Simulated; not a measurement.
# TlBiTeS (built on the sites of a database entry of TlBiS2): from the cell to its phonons, part 2 of 2

Task: relax TlBiTeS (built on the sites of a database entry of TlBiS2), then find its harmonic phonons.

DFT PBEsol, scalar-relativistic, plane waves, PAW.

So far. Step 4 (Relaxing to small forces for the phonons): The largest force component left is 0.67 meV/Å and the pressure is 0.000 GPa, within the tolerances set. The cell now holds 29.83 Å³/atom. The relaxed cell has a = 4.284, c = 22.522 Å (conventional setting).

The structure was built from a prototype and need not be the compound's stable phase.

In doubt: the program warns that the response may not be converged on this k-mesh (step 5), which bears on the force constants and all frequencies.

## (5) Zone-centre response

The zone centre is the only wavevector solved here; it holds the modes that light can see, as far as symmetry allows. The response to a homogeneous field gives the Born charges and the dielectric tensor.

Contents of input.yaml:

```yaml
crystal:
  lattice:
    - [2.1419248321, 1.2366408784, 7.5073105901]
    - [-2.1419248321, 1.2366408784, 7.5073105901]
    - [0.0, -2.4732817568, 7.5073105901]
  atoms:
    - { symbol: Tl, position: [0.4885236819, 0.4885236819, 0.4885236819] }
    - { symbol: Bi, position: [0.0086487192, 0.0086487192, 0.0086487192] }
    - { symbol: Te, position: [0.2606614388, 0.2606614388, 0.2606614388] }
    - { symbol: S, position: [0.7421661599, 0.7421661599, 0.7421661599] }
kpoints:
  mp_grid: { grid: [9, 9, 9] }
hamiltonian:
  xc: pbesol
scf:
  occupations: { method: fixed }
output:
  eigenvalues: true
phonons:
  method: dfpt
  dielectric: true
  rigid_motions: translations
```

Command:

```
> dft run input.yaml --threads 8 --pin off --max-ram 14336MiB --backend cpu --events-out ev --progress --plain --runs-dir out
```

Numbers of over 12 decimals in the logs are rounded to 6 here.

Output:

```text
[...]
Crystal: 4 atoms, lattice volume = 119.312 Å³
Basis set: ecut = 420 eV, 2329 PW (Γ), exchange–correlation on 108×108×108 points (8 copies of the dense FFT grid, shifted against one another)
Bands: 30, of which v1, the nominal top of the filled ones, is band 25 counted from 1 (24 counted from 0)
Symmetry: 6 space group operations
k-points: 205 of 729 (irreducible under 2 space group operations, time reversal used)
[...]
SCF iter   1: F=—  HF=-31325.443915 eV  |F-HF|=—  |Δ(HF+E_count)|=         —  Δρ=3.44e-3  dr2=2.64e-2  ethr=1.77e-3  ⟨swp⟩=5.0  Hψ=23012  notcnv=0  defer=489
[...]
SCF iter  10: F=-31325.433672 eV  HF=-31325.433672 eV  |F-HF|=1.46e-11  |Δ(HF+E_count)|=  6.18e-11  Δρ=8.12e-8  dr2=1.22e-11  ethr=1.00e-12  ⟨swp⟩=14.1  Hψ=45751  notcnv=0
SCF 1 converged in 10 iterations: F = -31325.433672 eV  dr2 = 1.22e-11
[...]
NSCF: frozen V_eff on 10 k-points
DFPT response loops at Γ: preconditioner auto → Resta (q_TF=auto, 2.360 Å⁻¹)  ε∞=14.7 (no band partly filled); β = 1.00, the filter's whole step (`scf.mixing.beta` (0.50) is not read by the response loops at its default; to damp them type it under 1.00, their step now; it binds the ground state too); Broyden in place of MSR1
── the response to a field inside a basis, on 14×14×14 k-points: an SCF that follows is theirs, and a resumed run solves both again ──
Bands: 26, of which v1, the nominal top of the filled ones, is band 25 counted from 1 (24 counted from 0)
k-points: 280
[...]
Eigensolver: Dense (280 Hₖ)
SCF iter   1: F=—  HF=-31325.418722 eV  |F-HF|=—  |Δ(HF+E_count)|=         —  Δρ=9.14e-5  dr2=3.49e-6  ethr=1.00e-1
[...]
SCF iter   4: F=-31325.418725 eV  HF=-31325.418725 eV  |F-HF|=5.71e-9  |Δ(HF+E_count)|=   4.44e-8  Δρ=2.61e-6  dr2=1.12e-8  ethr=3.09e-10
SCF 1 converged in 4 iterations: F = -31325.418725 eV  dr2 = 1.12e-8
[...]
WARN: field response: ε∞ stands inside a basis, on 14×14×14 points; the force constants stand on the 9×9×9 k-mesh, whose period is 9.50 times the interband length at k = (0.1111, 0.1111, 0.1111), direct gap 0.702 eV, under 14: take them and everything formed from them as unconverged, and compare with a denser kpoints.mp_grid
SCF converged after 10 iterations
Free energy (F): -31325.433672 eV
[...]
Internal energy: -31325.433672 eV  (E = F + TS)
E sigma→0 (E₀):  -31325.433672 eV
Fermi energy:    8.533437 eV
[...]
--- Band table (eV; the first three rows and the last of 205) ---
  k-point 0: bands = [... 21 lower, 6.4522, 7.5427, 7.5427, 8.5334, 8.8121, 9.9045, 9.9045, 13.4482, ... 1 higher]
  k-point 1: bands = [... 21 lower, 6.4625, 7.0332, 7.4308, 7.9442, 9.5431, 10.1781, 10.7428, 12.7159, ... 1 higher]
  k-point 2: bands = [... 21 lower, 6.2659, 7.1702, 7.1910, 7.6095, 10.0759, 10.6865, 10.7419, 12.6100, ... 1 higher]
  k-point 204: bands = [... 21 lower, 6.5310, 7.4755, 7.4849, 8.1894, 9.7456, 10.0857, 10.2674, 12.5550, ... 1 higher]
--- Phonons (Γ-DFPT): 8 representative perturbations + reference, on 205 of 729 k-points (Σ response iterations 25) ---
  k mesh reduced under 2 symmetry operations, with k and −k counted as one. Each operation leaves every solved perturbation unchanged. A smaller set is not considered because the run solves the response to a homogeneous field
  ASR residual: 6.881e-5 → 0.000e0 eV/Å²; symmetrization residual: 2.500e-5 eV/Å²
  ASR residual per site (eV/Å²): 6.88e-5 3.46e-5 1.55e-5 2.74e-5
  Γ frequencies (cm⁻¹): 0.00 0.00 0.00 45.20 45.20 59.40 75.01 75.01 128.43 155.56 155.56 172.08
  ε∞ (high-frequency dielectric tensor):
       22.739551     0.000000    -0.000000
        0.000000    22.739551    -0.000000
       -0.000000    -0.000000    20.945955
  ε⁰ (static dielectric tensor: ions relaxed, cell fixed):
       89.665004     0.000000     0.000000
        0.000000    89.665004     0.000000
        0.000000     0.000000    53.206836
  ε⁰ − ε∞ (ionic part):
       66.925454     0.000000     0.000000
        0.000000    66.925454     0.000000
        0.000000     0.000000    32.260881
  softest optical mode at Γ: 45.20 cm⁻¹; the repairs (sum rule, projections) moved no ω² at Γ by more than (1.67 cm⁻¹)²
  Born effective charges Z* (e; rows j = field, columns β = displacement):
    site 0:
         2.07678    0.00000   -0.00000
         0.00000    2.07678   -0.00000
        -0.00000   -0.00000    3.82835
    site 1:
         7.17548    0.00000   -0.00000
        -0.00000    7.17548   -0.00000
        -0.00000   -0.00000    3.42732
    site 2:
        -3.59416   -0.00000    0.00000
        -0.00000   -3.59416    0.00000
         0.00000    0.00000   -3.13792
    site 3:
        -5.65810   -0.00000    0.00000
        -0.00000   -5.65810    0.00000
         0.00000    0.00000   -4.11776
  Z* charge neutrality: 3.540e-3 e pre-enforcement
  solved inside a basis spanned on kpoints, on 14×14×14 k-points transformed towards the longest dipole: ε∞ is read to err by 1.1e-1, Z* by 6.0e-2 e (field_mesh: kpoints solves on kpoints); Z* is corrected for what the basis lacks
  optical modes at Γ without the LO–TO term, one row a degenerate level:
      ω (cm⁻¹)  modes    IR ((D/Å)²/amu)
         45.20      2             0.0068
         59.40      1             4.5446
         75.01      2            35.7632
        128.43      1             3.6538
        155.56      2            27.3187
        172.08      1             8.7348
  optical modes at Γ + LO–TO along q̂ = [1.0000, 0.0000, 0.0000]:
      ω (cm⁻¹)  modes    IR ((D/Å)²/amu)
         45.20      1             0.0034
         45.21      1             0.0001
         59.40      1             4.5446
         75.01      1            17.8816
        113.36      1             3.6058
        128.43      1             3.6538
        155.56      1            13.6593
        172.08      1             8.7348
        204.38      1            27.9384
  optical modes at Γ + LO–TO along q̂ = [0.0000, 1.0000, 0.0000]:
      ω (cm⁻¹)  modes    IR ((D/Å)²/amu)
         45.20      1             0.0034
         45.21      1             0.0001
         59.40      1             4.5446
         75.01      1            17.8816
        113.36      1             3.6058
        128.43      1             3.6538
        155.56      1            13.6593
        172.08      1             8.7348
        204.38      1            27.9384
  optical modes at Γ + LO–TO along q̂ = [0.0000, 0.0000, 1.0000]:
      ω (cm⁻¹)  modes    IR ((D/Å)²/amu)
         45.20      2             0.0068
         75.01      2            35.7632
         77.05      1             1.6508
        136.68      1             1.6019
        155.56      2            27.3187
        198.67      1            13.6804
```

Run time: 3.1 min. Hardware: 8 threads of AMD EPYC 9B14 (Zen 4), shared host; peak memory 3.6 GiB.

Reading the cycles: dr2 is the Hartree energy of the density residual (eV), the measure of convergence; HF is the Harris–Foulkes estimate of the energy, which meets the free energy F at convergence.

This step gave:

| Quantity | Value |
| --- | --- |
| sum-rule residual before enforcement | 6.88e-5 eV/Å² |
| miss of the charge sum rule | 0.003540 e |
| estimated error of the dielectric tensor | 0.1071 |
| estimated error of the Born charges | 0.05958 e |
| point group | 3m |
| highest optical mode at the zone centre (no LO-TO term) | 172.1 cm⁻¹ |
| lowest optical zone-centre mode | 45.2 cm⁻¹ |
| mean high-frequency dielectric constant | 22.14 |
| largest Born charge (third of the trace) | 5.926 e |
| mean static dielectric constant | 77.51 |
| top of the zone-centre spectrum with the field | 204.4 cm⁻¹ |

Without the LO-TO term. Patterns of degenerate modes are one choice out of their space. The modes at Γ (shares of kinetic energy by element, %):

```csv
mode,frequency (cm⁻¹),symmetry,Tl %,Bi %,Te %,S %
1,0.0,acoustic,36,36,22,6
2,0.0,acoustic,36,36,22,6
3,0.0,acoustic,36,36,22,6
4,45.2,E,63,28,8,0
5,45.2,E,63,28,8,0
6,59.4,A1,61,9,25,5
7,75.0,E,1,35,52,12
8,75.0,E,1,35,52,12
9,128.4,A1,3,53,42,2
10,155.6,E,0,0,17,82
11,155.6,E,0,0,17,82
12,172.1,A1,0,2,11,88
```

Displacements in mode 4 (45.2 cm⁻¹), the largest set to 1:
```
Tl1  0.00  1.00  0.00
Bi2  0.00 -0.66  0.00
Te3  0.00 -0.46  0.00
S4   0.00 -0.22  0.00
```

Displacements in mode 12 (172.1 cm⁻¹), the largest set to 1:
```
Tl1  0.00  0.00  0.01
Bi2  0.00  0.00 -0.05
Te3  0.00  0.00 -0.18
S4   0.00  0.00  1.00
```

Optical modes at the zone centre, without and with the macroscopic field of the longitudinal modes; each column is sorted by frequency, so a row need not hold one and the same mode. Modes with and without the field, by row:

```csv
rank among optical modes,no field (cm⁻¹),"q along (1, 0, 0) (cm⁻¹)","q along (0, 0, 1) (cm⁻¹)"
1,45.2,45.2,45.2
2,45.2,45.2,45.2
3,59.4,59.4,75
4,75,75,75
5,75,113.4,77
6,128.4,128.4,136.7
7,155.6,155.6,155.6
8,155.6,172.1,155.6
9,172.1,204.4,198.7
```

Born charge (rows field, columns displacement) (e), principal values of the symmetric part by kind of site:

```csv
atom,atoms with these values,low,middle,high,mean
Tl1,1,2.08,2.08,3.83,2.66
Bi2,1,3.43,7.18,7.18,5.93
Te3,1,-3.59,-3.59,-3.14,-3.44
S4,1,-5.66,-5.66,-4.12,-5.14
```

In full for Tl1:

```
2.08 0.00 0.00
0.00 2.08 0.00
0.00 0.00 3.83
```

High-frequency dielectric tensor:

```
22.74  0.00  0.00
 0.00 22.74  0.00
 0.00  0.00 20.95
```

Static dielectric tensor (ions relaxed, fixed cell):

```
89.67  0.00  0.00
 0.00 89.67  0.00
 0.00  0.00 53.21
```

Transverse modes. Lines of the infrared spectrum (strongest = 100):

```csv
position (cm⁻¹),label,relative intensity
45,E,0.0
59,A1,13
75,E,100
128,A1,10
156,E,76
172,A1,24
```

Before it was imposed, the acoustic sum rule was missed by 6.9e-5 eV/Å² and the charge sum rule by 0.0035 e. Small misses are needed for a sound result but don't prove that mesh and cutoff are converged. The lowest optical mode is real, 45.2 cm⁻¹.

The log warns of the k mesh: “the force constants stand on the 9×9×9 k-mesh, whose period is 9.50 times the interband length at k = (0.1111, 0.1111, 0.1111), direct gap 0.702 eV, under 14: take them and everything formed from them as unconverged”.

## (6) Another isotope, element S, natural mass 32.06 amu

An isotope changes the mass and not the force constants, so no new electronic calculation is needed; the shifts show which modes move this element.

The same force constants with the mass of S changed from 32.060 to 33.968 u (phonopy, no LO-TO term). Both lists are sorted by frequency; levels can cross, so a row need not hold one and the same mode. Modes under 3 cm⁻¹ are left out. Isotope shifts, by row:

```csv
q,rank,natural mass (cm⁻¹),changed mass (cm⁻¹)
0 0 0,4,45.2,45.2
0 0 0,5,45.2,45.2
0 0 0,6,59.4,59.31
0 0 0,7,75.01,74.75
0 0 0,8,75.01,74.75
0 0 0,9,128.4,128.4
0 0 0,10,155.6,151.9
0 0 0,11,155.6,151.9
0 0 0,12,172.1,167.8
```

A mode of this element alone would shift by -2.85 %. The highest zone-centre frequency without the field goes from 172.1 to 167.8 cm⁻¹ (-2.5 %). The product of the frequency ratios over all optical modes at Γ is 0.922; the product rule, (m/m′)^(3k/2) (M′/M)^(3/2) with k = 1 such atoms and M the mass of the cell, gives 0.922.

## (7) Another isotope, element Te, natural mass 127.6 amu

The same for Te, from 127.60 to 129.91 u.

A mode of this element alone would shift by -0.89 %. The highest zone-centre frequency without the field goes from 172.1 to 171.9 cm⁻¹ (-0.1 %). The product of the frequency ratios over all optical modes at Γ is 0.980; the product rule, (m/m′)^(3k/2) (M′/M)^(3/2) with k = 1 such atoms and M the mass of the cell, gives 0.979.

## (8) Isotope substitution, element Tl, natural mass 204.38 amu

The same for Tl, from 204.38 to 202.97 u.

A mode of this element alone would shift by +0.35 %. The highest zone-centre frequency without the field goes from 172.1 to 172.1 cm⁻¹ (+0.0 %). The product of the frequency ratios over all optical modes at Γ is 1.007; the product rule, (m/m′)^(3k/2) (M′/M)^(3/2) with k = 1 such atoms and M the mass of the cell, gives 1.007.

## (9) Outcome

| Quantity | Value |
| --- | --- |
| space group after relaxation (within 0.01 Å) | R3m |
| volume per atom | 29.8 Å³ |
| gap on the k-mesh | 0.279 eV |
| highest optical mode at the zone centre (no LO-TO term) | 172 cm⁻¹ |
| top of the zone-centre spectrum with the field | 204 cm⁻¹ |
| lowest optical zone-centre mode | 45.2 cm⁻¹ |
| mean high-frequency dielectric constant | 22.1 |
| mean static dielectric constant | 77.5 |
| largest Born charge (third of the trace) | 5.93 e |
| imaginary modes at Γ (the only wavevector solved) | none |

In words: The structure is stable against zone-centre distortions, since no mode there is imaginary; other wavevectors were not solved, so zone-boundary instabilities are untested. Without the field, the optical modes at Γ span 45 to 172 cm⁻¹. No dispersion was computed. The highest mode in this list at Γ, 172.1 cm⁻¹, is mostly motion of S (88 % of the kinetic energy). With the macroscopic field of the longitudinal modes the top of the zone-centre spectrum lies at 204 cm⁻¹, against 172 cm⁻¹ without it. Lattice motion raises the mean dielectric constant from 22.14 to 77.51. The strongest infrared line is at 75 cm⁻¹. With the field response the log warns that the k mesh is coarse for the force constants too, so the frequencies may not be converged. Spin-orbit coupling is left out, which can matter for the heavy elements here. The starting cell was built on a prototype and not taken from a measurement, so the phase need not exist. These are harmonic frequencies at zero temperature: anharmonic shifts, linewidths and thermal expansion are left out.

[Logs are printed without paths, hosts, clocks, repeated set-up lines and the standing remarks that a program may print on its own settings, such as how far it seeks lower states.]

[Hosts, paths, dates, database ids (printed as entryN), source tags and the programs' standing remarks are cut or masked in the printed files.]
